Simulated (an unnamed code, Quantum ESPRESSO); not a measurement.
# 2H-MoSe2, 1 layer against a metal electrode: the electrode's level over the Fermi level at a withheld member of a series

Method. Quantum ESPRESSO 7.5, PBE, GBRV ultrasoft. The slab is relaxed neutral under PBE-D3(BJ), then held. ESM with bc3: vacuum below and a metal electrode about 6 Å above the top atoms. Fermi-Dirac smearing of 0.004 Ry and a dense mesh. Charges are set per cell from the starting area. The series steps the charge of the slab (positive: electrons removed).

```tsv
charge of the slab	electrode's level over the Fermi level (eV)
1 ×10¹³ e/cm²	6.143
2 ×10¹³ e/cm²	7.112
3 ×10¹³ e/cm²	8.070
4.5 ×10¹³ e/cm²	9.500
6 ×10¹³ e/cm²	10.930
7 ×10¹³ e/cm²	11.886
```

One more run was made and is withheld. What is the electrode's level over the Fermi level at 8 ×10¹³ e/cm²?

**Worked estimate.** The rows at 6 ×10¹³ e/cm² and 7 ×10¹³ e/cm² give a slope of (11.886 − (10.930))/(7 − (6)) = 0.956, so a straight line gives 12.842 eV. A parabola through these and the row at 4.5 ×10¹³ e/cm² gives 12.844 eV.

What the calculation gave: 12.841 eV. The line misses by +0.001 and the parabola by +0.003 eV. Both misses are under 5 % of the step from the nearer row.

**Limits.** Vacuum fills the gap; ions don't answer the charge; added electrons can spill towards the electrode at the most negative charges. Charges count on the starting cell, which the relaxation changed by some per cent. Members without a usable value, or on the other side of zero field or charge, are not listed.

Wall times in the study that this comes from, which may hold more runs than are used here (Quantum ESPRESSO's pw.x, SCF, PBE, MoSe2, 3 atoms, k-mesh 24×24×1, cutoff 40 Ry): 10 runs, 51 to 70 s each, on 4 MPI ranks of Intel Xeon Platinum 8488C (Sapphire Rapids), shared host.

[Logs are printed without paths, hosts, clocks, repeated set-up lines and the standing remarks that a program may print on its own settings, such as how far it seeks lower states.]
